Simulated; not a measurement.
# Effective band structure of Rb2MgMnF6 (Mn on 50 % of the Mg sites, one arrangement), part 4 of 4

Aim: the bands of Rb2MgMnF6 (Mn on 50 % of the Mg sites, one arrangement) unfolded onto the small cell's zone, to see what the second element does to them.

DFT, PBE+U, plane-wave PAW, default files, scalar-relativistic (the session's first sound run).

So far, gap on the k-mesh (eV): step 2 (relaxation) 3.94; step 3 (effective bands) 3.94.

The structure was built from a prototype and need not be the compound's stable phase.

In doubt: warnings of the run leave room for a lower electronic state, so energies may not be the lowest and differences between runs may mislead.

## (4) With r²SCAN

This step: DFT, r2SCAN+U, plane-wave PAW, default files, scalar-relativistic.

The run is repeated with r²SCAN on the same cell, to see how much the levels hang on the functional.

The input, input.yaml:

```yaml
crystal:
  lattice:
    - [4.1227608025, -4.1227608025, -4.1227608025]
    - [-4.1227608025, 4.1227608025, -4.1227608025]
    - [4.1227608025, 4.1227608025, 4.1227608025]
  atoms:
    - { symbol: Rb, position: [0.5, 0.5, 0.0] }
    - { symbol: Rb, position: [0.0, 0.0, 0.0] }
    - { symbol: Rb, position: [0.0, 0.5, 0.5] }
    - { symbol: Rb, position: [0.5, 0.0, 0.5] }
    - { symbol: Mn, position: [0.5, 0.5, 0.5], spin: 4.0 }
    - { symbol: Mn, position: [0.0, 0.0, 0.5], spin: 4.0 }
    - { symbol: Mg, position: [0.0, 0.5, 0.0] }
    - { symbol: Mg, position: [0.5, 0.0, 0.0] }
    - { symbol: F, position: [0.75, 0.75, 0.5] }
    - { symbol: F, position: [0.25, 0.25, 0.5] }
    - { symbol: F, position: [0.25, 0.75, 0.0] }
    - { symbol: F, position: [0.75, 0.25, 0.0] }
    - { symbol: F, position: [0.5, 0.2410457825, 0.2410457825] }
    - { symbol: F, position: [0.0, 0.7410457825, 0.2410457825] }
    - { symbol: F, position: [0.0, 0.2589542175, 0.7589542175] }
    - { symbol: F, position: [0.5, 0.7589542175, 0.7589542175] }
    - { symbol: F, position: [0.2410457825, 0.5, 0.2410457825] }
    - { symbol: F, position: [0.7410457825, 0.0, 0.2410457825] }
    - { symbol: F, position: [0.7589542175, 0.5, 0.7589542175] }
    - { symbol: F, position: [0.2589542175, 0.0, 0.7589542175] }
magnetization:
  spin_polarized: true
kpoints:
  mp_grid: { grid: [4, 4, 4] }
scf:
  occupations: { method: fermi_dirac, width: 0.02 }
  n_extra_bands: 16
hamiltonian:
  xc: r2scan
  pseudopotentials: { kind: paw }
  hubbard:
    projectors: ortho-atomic
    sites: [{ species: Mn, l: d, u_eff: 3.9 }]
output:
  forces: true
  stress: true
  eigenstates:
    kpoints:
      - [0.0, 0.0, 0.0]
      - [-0.08333333, 0.08333333, 0.08333333]
      - [-0.16666667, 0.16666667, 0.16666667]
      - [-0.25, 0.25, 0.25]
      - [-0.33333333, 0.33333333, 0.33333333]
      - [-0.41666667, 0.41666667, 0.41666667]
      # [... 32 more points ...]
      - [-0.16666667, -0.16666667, 0.16666667]
      - [-0.08333333, -0.08333333, 0.08333333]
    e_range: [-7.0, 6.0]
    unfold: { supercell_matrix: [[1, -1, -1], [-1, 1, -1], [1, 1, 1]] }
```

On the command line:

```
$ dft run input.yaml --threads 4 --pin off --max-ram 14336MiB --backend cpu --events-out ev --progress --plain --runs-dir out
```

Numbers of over 12 decimals in the logs are rounded to 6 here.

Output:

```text
[...]
Crystal: 20 atoms, lattice volume = 280.301 Å³
Basis set: ecut = 500 eV, 7107 PW (Γ), exchange–correlation on 216×216×216 points (64 copies of the dense FFT grid, shifted against one another)
Bands: 101, of which v1, the nominal top of the filled ones, is band 85 counted from 1 (84 counted from 0)
Symmetry: 32 space group operations
[...]
k-points: 13 of 64
[...]
Starting moments: Σ|m| = 8 μB on 2 of 20 sites
[...]
SCF iter   1: F=—  HF=-34550.253616 eV  |F-HF|=—  |Δ(HF+E_count)|=         —  Δρ=2.92e-1 (↑1.46e-1 ↓2.92e-1)  dr2=6.01e2  dr2_τ=2.23e0  dr2_m=1.98e1  M=3.373 μB ∫|m|=3.730 μB  β_m=0.30  ethr=3.10e-3  ⟨swp⟩=6.5  Hψ=10312  notcnv=0  defer=20
[...]
SCF iter  16: F=-34519.517963 eV  HF=-34519.517963 eV  |F-HF|=5.36e-8  |Δ(HF+E_count)|=   9.50e-9  Δρ=1.71e-6 (↑1.63e-6 ↓1.71e-6)  dr2=1.38e-8  dr2_τ=5.40e-10  dr2_m=1.39e-10  M=10.000 μB ∫|m|=10.028 μB  ethr=5.88e-11  ⟨swp⟩=4.4  Hψ=8542  notcnv=0
SCF 1 converged in 16 iterations: F = -34519.517963 eV  dr2 = 1.38e-8
[...]
this state was not tested for a lower state beside it, because the mixer in use, unlike msr1, does not test its closes by its own steps (another_mixer; see scf.mixing.algorithm and scf.lower_state_search)
[...]
SCF converged after 16 iterations
Magnetization: 10.0000 μB (90.0000 up, 80.0000 down)
Absolute magnetization: 10.0281 μB (∫|ρ↑−ρ↓|, with the PAW one-centre terms)
[...]
Per-site moments (μB) at R_I (Å): [(-0.000177921, 1.202533), (-0.000177921, 1.202533), (-0.000177921, 1.202533), (-0.000177921, 1.202533), (4.232902, 0.850319), (4.232902, 0.850319), (0.00204104, 0.819864), (0.00204104, 0.819864), (0.049312, 0.850319), (0.049312, 0.850319), (0.000787442, 0.850319), (0.000787442, 0.850319), (0.022928, 0.819864), (0.022928, 0.819864), (0.022928, 0.819864), (0.022928, 0.819864), (0.022928, 0.819864), (0.022928, 0.819864), (0.022928, 0.819864), (0.022928, 0.819864)]
Free energy (F): -34519.517963 eV
[...]
Internal energy: -34519.517963 eV  (E = F + TS)
E sigma→0 (E₀):  -34519.517963 eV
Fermi energy:    7.986654 eV
[...]
--- Forces (eV/Å), atoms counted from 1 ---
  atom   1  Rb     0.00000000    -0.00000000    -0.00000000
  atom   2  Rb     0.00000000    -0.00000000     0.00000000
  atom   3  Rb     0.00000000     0.00000000     0.00000000
  atom   4  Rb     0.00000000     0.00000000     0.00000000
  atom   5  Mn     0.00000000     0.00000000     0.00000000
  atom   6  Mn     0.00000000     0.00000000     0.00000000
  atom   7  Mg     0.00000000     0.00000000     0.00000000
  atom   8  Mg     0.00000000     0.00000000     0.00000000
  atom   9  F      0.00000000     0.00000000     0.00000000
  atom  10  F      0.00000000     0.00000000     0.00000000
  atom  11  F     -0.00000000     0.00000000     0.00000000
  atom  12  F     -0.00000000     0.00000000     0.00000000
  atom  13  F      0.00000000    -0.03866151    -0.00000000
  atom  14  F     -0.00000000    -0.03866151     0.00000000
  atom  15  F      0.00000000     0.03866151     0.00000000
  atom  16  F      0.00000000     0.03866151     0.00000000
  atom  17  F     -0.03866151     0.00000000     0.00000000
  atom  18  F     -0.03866151     0.00000000     0.00000000
  atom  19  F      0.03866151     0.00000000     0.00000000
  atom  20  F      0.03866151     0.00000000    -0.00000000
  max |Σ_I F_I| component: 1.39e-17 eV/Å
--- Stress (GPa, compression-positive) ---
        1.831452      -0.000000       0.000000
       -0.000000       1.831452       0.000000
        0.000000       0.000000       2.264951
  P = ⅓ Tr σ = 1.9760 GPa (19.760 kbar)
--- Band table (eV; the first three rows and the last of 26) ---
  k-point 0 ↑: bands = [... 81 lower, 3.0255, 3.0555, 3.4491, 3.5137, 3.6259, 3.6259, 4.4070, 4.7498, ... 12 higher]
  k-point 1 ↑: bands = [... 81 lower, 3.1119, 3.1897, 3.4500, 3.5359, 3.6122, 3.6382, 4.4979, 4.6952, ... 12 higher]
  k-point 2 ↑: bands = [... 81 lower, 3.1691, 3.2609, 3.3571, 3.5940, 3.5998, 3.6534, 4.5932, 4.6443, ... 12 higher]
  k-point 12 ↓: bands = [... 81 lower, 12.0664, 12.2218, 12.2924, 12.5182, 12.5182, 12.7459, 12.7547, 13.1657, ... 12 higher]
Occupation matrices written to <dir>
```

The job ended after 2.5 min (4 threads of Arm Neoverse V1, shared host; peak memory 2.9 GiB).

This step gave:

```
free energy            : -34519.5180 eV
Fermi energy           : 7.987 eV
absolute magnetization : 10.03 μB
pressure               : 1.976 GPa
gap on the k-mesh      : 4.764 eV
```

A(k,E), total, spin up over k along the path and E. Zero: valence-band maximum.

Values in eV⁻¹, 12 rows by 16 columns, each cell a mean:
```
1.6 0.5 0.9 0.2 0.1 0.5 1.2 1.6 0.3 0.4 1.8 0.4 0.3 1.4 0.6 0.1
0.1 0.4 0.3 0.0 0.0 0.2 0.1 0.1 0.4 0.2 0.1 0.1 0.2 0.2 0.1 0.0
0.3 0.3 0.0 0.1 0.0 0.2 0.5 0.4 0.3 0.0 0.0 0.0 0.0 0.0 0.0 0.0
0.6 0.0 0.0 0.0 0.0 0.0 0.3 0.5 0.0 0.0 0.0 0.0 0.0 0.0 0.0 0.0
0.0 0.0 0.0 0.0 0.0 0.0 0.0 0.0 0.0 0.0 0.0 0.0 0.0 0.0 0.0 0.0
0.0 0.0 0.0 0.0 0.0 0.0 0.0 0.0 0.0 0.0 0.0 0.0 0.0 0.0 0.0 0.0
0.0 0.0 0.0 0.0 0.0 0.0 0.0 0.0 0.0 0.0 0.0 0.0 0.0 0.0 0.0 0.0
0.0 0.0 0.0 0.0 0.0 0.0 0.0 0.0 0.0 0.1 0.3 0.1 0.0 0.1 0.1 0.0
0.4 0.4 0.2 0.5 0.5 0.5 0.4 0.4 0.7 0.9 0.8 0.9 0.6 0.4 0.9 0.5
0.6 1.0 1.2 0.8 0.6 0.8 0.7 0.6 0.8 1.1 1.1 1.1 1.1 1.2 1.0 0.7
4.5 2.8 2.5 3.0 3.4 3.1 4.0 4.4 3.2 3.0 3.1 3.1 2.6 2.7 3.2 3.4
2.2 3.4 3.5 2.7 2.5 3.0 2.7 2.3 2.9 1.8 1.5 1.6 2.7 2.7 1.3 2.0
```
Columns: k along the path (Å⁻¹) from 0 to 5.76 (not evenly spaced); rows upwards: E (eV) from -4.31 to 8.09.

Peaks of A(k,E) at the labelled points: for each region the eleven nearest the zero at most, each over 6 % of that point's highest, and the highest may be left out; weight and spread sum the levels within three half widths or 0.3 eV, so near peaks share levels. Peaks of the spectral function, the first 40 of 43 rows:

```
point  weight on  E (eV)  A (1/eV)  weight near the peak  rms spread of levels (eV)
    Γ      total   -3.59     6.477                 2.842                      0.148
    Γ      total   -3.15     14.72                 8.336                      0.176
    Γ      total   -2.85     18.73                 7.175                      0.154
    Γ      total   -2.57      6.31                 4.255                      0.125
    Γ      total   -2.15     2.463                 0.476                          -
    Γ      total   -0.85     1.756                 0.421                          0
    Γ      total    4.77     3.893                 0.953                          0
    Γ      total    5.35     4.045                 0.984                          0
    Γ      total    6.37     4.972                 1.649                      0.068
    Γ      total    7.03     2.419                 0.505                          0
    Γ      total    7.43     3.836                 2.717                      0.125
    X      total   -4.05     11.06                   3.5                      0.084
    X      total   -3.55     11.72                     5                       0.11
    X      total   -3.37     10.85                   8.5                      0.198
    X      total   -3.11     13.29                   5.5                      0.121
    X      total   -2.51       4.5                     1                          0
    X      total   -2.01     3.633                     1                      0.035
    X      total   -1.33     2.132                   0.5                          0
    X      total    6.47     4.322                   1.5                      0.107
    X      total    6.69     2.696                   1.5                      0.107
    X      total    7.15     4.835                   1.5                      0.055
    X      total    7.87     5.089                     2                       0.07
    M      total   -3.97     5.454                 2.025                      0.149
    M      total   -3.65     14.49                 4.136                      0.041
    M      total   -3.15     5.075                 1.664                      0.148
    M      total   -2.77     10.46                 4.842                      0.116
    M      total   -2.57     8.969                 4.745                      0.113
    M      total   -2.15     2.649                 0.524                          -
    M      total   -0.85     2.375                 0.579                          0
    M      total    6.37     4.096                 1.351                      0.067
    M      total    7.03     2.121                 0.495                          0
    M      total    7.43     1.271                 0.283                      0.039
    M      total    7.91     0.954                 0.241                      0.059
    R      total   -3.91     12.29                 4.866                      0.081
    R      total   -3.47     6.555                 2.445                      0.157
    R      total   -2.69     18.36                 6.143                      0.092
    R      total   -1.91     4.106                 0.946                          0
    R      total   -0.85     2.418                  0.58                          0
    R      total   -0.15     2.218                 0.537                          0
    R      total    6.63     2.141                 1.401                      0.138
```

Edge weights, by row:

```
state (among the solved points)  E (eV)   k1   k2   k3  weight
                    valence top       0  0.5    0  0.5     0.5
                    valence top       0    0  0.5  0.5     0.5
              conduction bottom   4.764    0    0    0   0.953
              conduction bottom   4.764  0.5  0.5    0   0.047
```

The two runs compared:

```
              quantity  this run  base run  difference
gap on the k-mesh (eV)    4.7644    3.9364       0.828
```

The two runs differ clearly in the gap on the k-mesh: 4.76 eV against 3.94 eV.

At this level the gap is 4.76 eV on the k-mesh of the self-consistent run, which can miss the band edges. The cell carries a net spin moment of 10.00 μB and an absolute one of 10.03 μB. At 2.0 GPa the cell is away from the equilibrium volume of this level: left free, it would expand.

## (5) Results

```yaml
least_gap_of_the_main_run_on_its_meshes_and_path: 3.94 eV
valence_top_among_the_solved_points: 0.00 eV, weight 0.50 at (0.00, 0.50, 0.50) of the small cell's zone
conduction_bottom_among_the_solved_points: 3.94 eV, weight 0.96 at (0.00, 0.00, 0.00) of the small cell's zone
weight_of_the_stored_levels_near_the_edges_6_ev_each_way_at_most_held_by_levels_of_under_half_a_state: 20 %, in 14.0 levels a point
strongest_listed_peak_within_13_ev_of_the_zero_at_1486p7_ev: 9.0 eV binding, mostly Rb 4p
strongest_listed_peak_within_13_ev_of_the_zero_at_21p2_ev: 3.2 eV binding, mostly F 2p
mn_3d_centre_of_the_filled_part: -3.35 eV (5.2 states an atom)
```

In Rb2MgMnF6 (Mn on 50 % of the Mg sites, one arrangement), 44 % of the unfolded weight of the stored levels near the edges (6 eV each way at most) lies in levels of weight 0.8 or more, which follow one band of the small cell, and 20 % in levels under 0.5 (counting the strongest levels, 40 or so a point); close or degenerate levels can share a band's weight without a visible splitting, and the cell has a gap of 3.94 eV. At 1486.7 eV the valence spectrum has its highest listed peak within 13 eV at 9.0 eV (Rb 4p). The shell named is the one with most of the intensity, cross sections included, not always the one with most states there. With r²SCAN, the gap moves from 3.94 to 4.76 eV. The state is magnetic, reached from one typed start; no other magnetic start was tried. The spectra rest on a 4×4×4 mesh, so closely spaced maxima can be ripples of the mesh. The metal moments are parallel here, while many such compounds order antiferromagnetically, which changes gaps and band edges. Semilocal Kohn–Sham gaps are too small. Point labels of the unfolded spectra are those of the small cell's ideal zone; band tables of other cells use their own zones, and a strained cell shifts the points a little. In an ordered cell, fractional weights come from the new period, which folds the small cell's bands onto each other and mixes them.

[Logs are printed without paths, hosts, clocks, repeated set-up lines and the standing remarks that a program may print on its own settings, such as how far it seeks lower states.]

[Hosts, paths, dates, database ids (printed as entryN), source tags and the programs' standing remarks are cut or masked in the printed files.]

[Maps of the electrostatic potential energy from the program leave out the sawtooth potential of an applied field or a dipole correction, so their vacuum need not be flat; work functions include it.]
